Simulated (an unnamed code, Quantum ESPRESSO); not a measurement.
# 1T-ZrSe2, 1 layer: response to a perpendicular field, part 2 of 6

Aim: how 1T-ZrSe2, 1 layer screens a field along its normal, and what the field does to its bands.

Quantum ESPRESSO 7.5; plane-wave DFT, LDA, GBRV ultrasoft pseudopotentials; geometry and cross-check by the unnamed code with PAW datasets.

So far: Set-up; Relaxation with the unnamed code.

## (3) SCF with pw.x: no field

The zero-field run is the reference. tefield and dipfield are on already, so that all runs share k-points and boundary.

Level of this step: plane-wave DFT, LDA, GBRV ultrasoft pseudopotentials (Quantum ESPRESSO 7.5).

f0.in

```
&control
  prefix = 'f0'
  outdir = './out'
  pseudo_dir = './pseudo'
  calculation = 'scf'
  tprnfor = .true.
  tefield = .true.
  dipfield = .true.
/
&system
  ibrav = 0
  nat = 3
  ntyp = 2
  ecutwfc = 40
  ecutrho = 200
  occupations = 'smearing'
  smearing = 'fd'
  degauss = 0.004
  edir = 3
  emaxpos = 0.97
  eopreg = 0.04
  eamp = 0.0
/
&electrons
  conv_thr = 1e-09
  mixing_beta = 0.4
  electron_maxstep = 120
  mixing_mode = 'plain'
/
ATOMIC_SPECIES
  Se  78.9710  se_lda_v1.uspp.F.UPF
  Zr  91.2240  zr_lda_v1.uspp.F.UPF
CELL_PARAMETERS angstrom
  3.79928189058860 0.00000000000000 -0.00000000000000
  -1.89964094529430 3.29027463338790 0.00000000000000
  -0.00000000000000 0.00000000000000 20.46334616620000
ATOMIC_POSITIONS crystal
  Se  0.666666666667 0.333333333333 0.422675902602
  Zr  0.000000000000 0.000000000000 0.500000076332
  Se  0.333333333333 0.666666666667 0.577324021066
K_POINTS automatic
  12 12 1 0 0 0
```

On the command line:

```
OMP_NUM_THREADS=1 mpirun -n 4 pw.x -nk 4 -in f0.in > f0.out
```

The program printed:

```text
Program PWSCF v.7.5 starts
[citation notice left out]

     Parallel version (MPI & OpenMP), running on       4 processor cores
     Number of MPI processes:                 4
     Threads/MPI process:                     1

     MPI processes distributed on     1 nodes
[...]
Current dimensions of program PWSCF are:
     Max number of different atomic species (ntypx) = 10
     Max number of k-points (npk) =  40000
     Max angular momentum in pseudopotentials (lmaxx) =  4
     Presently no symmetry can be used with electric field

     K-points division:     npool     =       4
     Subspace diagonalization in iterative solution of the eigenvalue problem:
     a serial algorithm will be used

     G-vector sticks info
     --------------------
     sticks:   dense  smooth     PW     G-vecs:    dense   smooth      PW
     Sum         703     571    187                82261    59033   10919

     Using Slab Decomposition

     bravais-lattice index     =            0
     lattice parameter (alat)  =       7.1796  a.u.
     unit-cell volume          =    1726.2628 (a.u.)^3
     number of atoms/cell      =            3
     number of atomic types    =            2
     number of electrons       =        24.00
     number of Kohn-Sham states=           16
     kinetic-energy cutoff     =      40.0000  Ry
     charge density cutoff     =     200.0000  Ry
     scf convergence threshold =      1.0E-09
     mixing beta               =       0.4000
     number of iterations used =            8  plain     mixing
     Exchange-correlation= SLA  PZ   NOGX NOGC
                           (   1   1   0   0   0   0   0)

     celldm(1)=   7.179602  celldm(2)=   0.000000  celldm(3)=   0.000000
     celldm(4)=   0.000000  celldm(5)=   0.000000  celldm(6)=   0.000000

     crystal axes: (cart. coord. in units of alat)
               a(1) = (   1.000000   0.000000  -0.000000 )
               a(2) = (  -0.500000   0.866025   0.000000 )
               a(3) = (  -0.000000   0.000000   5.386109 )

     reciprocal axes: (cart. coord. in units 2 pi/alat)
               b(1) = (  1.000000  0.577350  0.000000 )
               b(2) = ( -0.000000  1.154701 -0.000000 )
               b(3) = (  0.000000  0.000000  0.185663 )

     PseudoPot. # 1 for Se read from file:
     ./pseudo/se_lda_v1.uspp.F.UPF
     Pseudo is Ultrasoft + core correction, Zval =  6.0
     Generated by new atomic code, or converted to UPF format
     Using radial grid of  877 points,  6 beta functions with:
                l(1) =   0
                l(2) =   0
                l(3) =   1
                l(4) =   1
                l(5) =   2
                l(6) =   2
     Q(r) pseudized with  8 coefficients,  rinner =    1.300   1.300   1.300
                                                       1.300   1.300

     PseudoPot. # 2 for Zr read from file:
     ./pseudo/zr_lda_v1.uspp.F.UPF
     Pseudo is Ultrasoft + core correction, Zval = 12.0
     Generated by new atomic code, or converted to UPF format
     Using radial grid of  887 points,  6 beta functions with:
                l(1) =   0
                l(2) =   0
                l(3) =   1
                l(4) =   1
                l(5) =   2
                l(6) =   2
     Q(r) pseudized with  6 coefficients,  rinner =    1.200   1.200   1.200
                                                       1.200   1.200

     atomic species   valence    mass     pseudopotential
     Se                6.00    78.97100     Se( 1.00)
     Zr               12.00    91.22400     Zr( 1.00)

     No symmetry found

   Cartesian axes

     site n.     atom                  positions (alat units)
         1        Se     tau(   1) = (   0.5000000   0.2886751   2.2765785  )
         2        Zr     tau(   2) = (   0.0000000   0.0000000   2.6930549  )
         3        Se     tau(   3) = (  -0.0000000   0.5773503   3.1095301  )

     number of k points=    74  Fermi-Dirac smearing, width (Ry)=  0.0040
                       cart. coord. in units 2pi/alat
        k(    1) = (   0.0000000   0.0000000   0.0000000), wk =   0.0138889
        k(    2) = (   0.0000000   0.0962250   0.0000000), wk =   0.0277778
        k(    3) = (   0.0000000   0.1924501   0.0000000), wk =   0.0277778
        k(    4) = (   0.0000000   0.2886751   0.0000000), wk =   0.0277778
        k(    5) = (   0.0000000   0.3849002   0.0000000), wk =   0.0277778
        k(    6) = (   0.0000000   0.4811252   0.0000000), wk =   0.0277778
        k(    7) = (   0.0000000  -0.5773503   0.0000000), wk =   0.0138889
        k(    8) = (   0.0833333   0.0481125   0.0000000), wk =   0.0277778
        k(    9) = (   0.0833333   0.1443376   0.0000000), wk =   0.0277778
        k(   10) = (   0.0833333   0.2405626   0.0000000), wk =   0.0277778
[...]
k(   74) = (  -0.5000000  -0.8660254   0.0000000), wk =   0.0138889

     Dense  grid:    82261 G-vectors     FFT dimensions: (  36,  36, 180)

     Smooth grid:    59033 G-vectors     FFT dimensions: (  30,  30, 160)

     Initial potential from superposition of free atoms

     starting charge      23.9981, renormalised to      24.0000

     negative rho (up, down):  5.893E-02 0.000E+00

     Adding external electric field

     Computed dipole along edir(3) :
        Dipole                0.0000 Ry au,          0.0000 Debye
        Dipole field          0.0000 Ry au,

        Potential amp.       -0.0000 Ry
        Total length         37.1233 bohr

     Starting wfcs are   21 randomized atomic wfcs

     Self-consistent Calculation

     iteration #  1     ecut=    40.00 Ry     beta= 0.40
     Davidson diagonalization with overlap
     ethr =  1.00E-02,  avg # of iterations =  2.1

     Threshold (ethr) on eigenvalues was too large:
     Diagonalizing with lowered threshold

     Davidson diagonalization with overlap
     ethr =  5.19E-04,  avg # of iterations =  1.8

     negative rho (up, down):  5.967E-02 0.000E+00

     Adding external electric field

     Computed dipole along edir(3) :
        Dipole                0.0001 Ry au,          0.0002 Debye
        Dipole field          0.0000 Ry au,

        Potential amp.       -0.0000 Ry
        Total length         37.1233 bohr

     total energy              =    -185.93092883 Ry
     estimated scf accuracy    <       0.12717727 Ry

     iteration #  2     ecut=    40.00 Ry     beta= 0.40
[...]
negative rho (up, down):  6.012E-02 0.000E+00

[...]
Dipole               -0.0001 Ry au,         -0.0004 Debye
[...]
total energy              =    -185.94444967 Ry
     estimated scf accuracy    <       0.03402045 Ry

     iteration #  3     ecut=    40.00 Ry     beta= 0.40
[...]
negative rho (up, down):  6.053E-02 0.000E+00

[...]
Dipole                0.0002 Ry au,          0.0005 Debye
[...]
total energy              =    -185.95104900 Ry
     estimated scf accuracy    <       0.01042227 Ry

     iteration #  4     ecut=    40.00 Ry     beta= 0.40
[...]
negative rho (up, down):  6.097E-02 0.000E+00

[...]
Dipole               -0.0013 Ry au,         -0.0033 Debye
[...]
total energy              =    -185.95178688 Ry
     estimated scf accuracy    <       0.00101663 Ry

     iteration #  5     ecut=    40.00 Ry     beta= 0.40
[...]
negative rho (up, down):  6.098E-02 0.000E+00

[...]
Dipole                0.0029 Ry au,          0.0073 Debye
[...]
total energy              =    -185.95185838 Ry
     estimated scf accuracy    <       0.00015131 Ry

     iteration #  6     ecut=    40.00 Ry     beta= 0.40
[...]
negative rho (up, down):  6.099E-02 0.000E+00

[...]
Dipole               -0.0002 Ry au,         -0.0005 Debye
[...]
total energy              =    -185.95188200 Ry
     estimated scf accuracy    <       0.00003077 Ry

     iteration #  7     ecut=    40.00 Ry     beta= 0.40
[...]
negative rho (up, down):  6.097E-02 0.000E+00

[...]
Dipole               -0.0000 Ry au,         -0.0001 Debye
[...]
total energy              =    -185.95189911 Ry
     estimated scf accuracy    <       0.00000207 Ry

     iteration #  8     ecut=    40.00 Ry     beta= 0.40
[...]
negative rho (up, down):  6.097E-02 0.000E+00

[...]
Dipole                0.0000 Ry au,          0.0000 Debye
[...]
total energy              =    -185.95189953 Ry
     estimated scf accuracy    <       0.00000024 Ry

     iteration #  9     ecut=    40.00 Ry     beta= 0.40
[...]
negative rho (up, down):  6.097E-02 0.000E+00

[...]
Dipole               -0.0000 Ry au,         -0.0000 Debye
[...]
total energy              =    -185.95189968 Ry
     estimated scf accuracy    <       0.00000001 Ry

     iteration # 10     ecut=    40.00 Ry     beta= 0.40
[...]
negative rho (up, down):  6.097E-02 0.000E+00

[...]
Dipole                0.0000 Ry au,          0.0000 Debye
[...]
total energy              =    -185.95189969 Ry
     estimated scf accuracy    <          2.4E-09 Ry

     iteration # 11     ecut=    40.00 Ry     beta= 0.40
[...]
negative rho (up, down):  6.097E-02 0.000E+00

[...]
Dipole                0.0000 Ry au,          0.0000 Debye
[...]
End of self-consistent calculation

          k = 0.0000 0.0000 0.0000 (  7367 PWs)   bands (ev):

   -51.2918 -29.3767 -29.2736 -29.2736 -14.9323 -14.0627  -6.0083  -4.4564
    -4.4564  -3.1044  -1.9720  -1.9720  -0.9182  -0.9182  -0.3395   2.5059

          k = 0.0000 0.0962 0.0000 (  7389 PWs)   bands (ev):

   -51.2910 -29.3739 -29.2858 -29.2762 -14.8725 -14.0604  -5.9217  -4.6614
    -4.4218  -2.9125  -2.5656  -2.2335  -0.8440  -0.6350  -0.1687   2.0270

          k = 0.0000 0.1925 0.0000 (  7385 PWs)   bands (ev):

   -51.2889 -29.3662 -29.3190 -29.2834 -14.7053 -14.0531  -5.6841  -5.0089
    -4.3411  -3.5833  -2.6749  -2.6422  -0.9613  -0.1770   0.1522   1.5702

          k = 0.0000 0.2887 0.0000 (  7361 PWs)   bands (ev):

   -51.2859 -29.3658 -29.3538 -29.2932 -14.4711 -14.0360  -5.4828  -5.1913
    -4.4855  -4.2802  -2.9325  -2.7473  -1.1833   0.1752   0.4287   1.6454

          k = 0.0000 0.3849 0.0000 (  7386 PWs)   bands (ev):

   -51.2829 -29.4092 -29.3443 -29.3030 -14.2544 -13.9824  -5.8042  -5.2176
    -4.6434  -4.2989  -3.1053  -3.0400  -1.3772   0.3844   0.6528   2.2149

          k = 0.0000 0.4811 0.0000 (  7386 PWs)   bands (ev):

   -51.2808 -29.4414 -29.3365 -29.3102 -14.1600 -13.8633  -6.2620  -5.1894
    -4.4643  -4.3615  -3.4056  -3.0342  -1.5000   0.5026   0.8243   2.7060

[...]
the Fermi energy is    -1.7886 ev

!    total energy              =    -185.95189969 Ry
     estimated scf accuracy    <          1.2E-10 Ry
     smearing contrib. (-TS)   =      -0.00003997 Ry
     internal energy E=F+TS    =    -185.95185972 Ry

     The total energy is F=E-TS. E is the sum of the following terms:
     one-electron contribution =    -674.62031629 Ry
     hartree contribution      =     337.56328164 Ry
     xc contribution           =     -76.22014817 Ry
     ewald contribution        =     227.32532309 Ry
     electric field correction =       0.00000000 Ry

     convergence has been achieved in  11 iterations

     negative rho (up, down):  6.097E-02 0.000E+00

     Forces acting on atoms (cartesian axes, Ry/au):

     atom    1 type  1   force =     0.00000000    0.00000006    0.02078004
     atom    2 type  2   force =    -0.00000007   -0.00000000   -0.00000123
     atom    3 type  1   force =     0.00000007   -0.00000005   -0.02077881

     Total force =     0.029387     Total SCF correction =     0.000020

[...]
=------------------------------------------------------------------------------=
   JOB DONE.
=------------------------------------------------------------------------------=
```

Hardware: 4 MPI ranks of Arm Neoverse V1, shared host.

This step gave:

* free energy: -2530.0045 eV
* energy at zero smearing: -2530.0042 eV
* Fermi energy: -1.789 eV
* dipole along the normal: 0 e·Å
* valence top, on the run's zero: -1.972 eV
* conduction bottom, on the run's zero: -1.546 eV
* gap by band count: 0.4256 eV

The run needed 11 iterations to bring the estimated error under 1e-09 Ry; the largest force on any atom, held or free, is 0.53 eV/Å.

## (4) Electrostatic potential

plot_num = 11 writes the bare and Hartree potential. It leaves out exchange and correlation, which fade slowly, so it flattens close to the surface.

f0.pot.in

```
&inputpp
  prefix = 'f0'
  outdir = './out'
  filplot = 'f0.pot.dat'
  plot_num = 11
/
```

On the command line:

```
OMP_NUM_THREADS=1 mpirun -n 4 pp.x -in f0.pot.in > f0.pot.out
```

Numbers from this step:

```
slope of the potential above                                          : 1.72e-5 eV/Å
upper vacuum line continued to the top atoms, over the valence top    : 5.839 eV
slope of the potential below                                          : -1.34e-5 eV/Å
lower vacuum line continued to the bottom atoms, over the valence top : 5.839 eV
vacuum level at the upper face over the valence top of the mesh       : 5.839 eV
vacuum level at the lower face over the valence top of the mesh       : 5.839 eV
```

The vacuum is flat to 0.1 meV/Å, so its level is well defined. Inside the slab the curve depends on the local part of the pseudopotentials; only the vacuum level has a meaning of its own.

(Part 2 of 6 ends here.)

[Logs are printed without paths, hosts, clocks, repeated set-up lines and the standing remarks that a program may print on its own settings, such as how far it seeks lower states.]

[Hosts, paths, dates, database ids (printed as entryN), source tags and the programs' standing remarks are cut or masked in the printed files.]

[Maps of the electrostatic potential energy from the unnamed code leave out the sawtooth potential of an applied field or a dipole correction, so their vacuum need not be flat; planar profiles and work functions include it.]
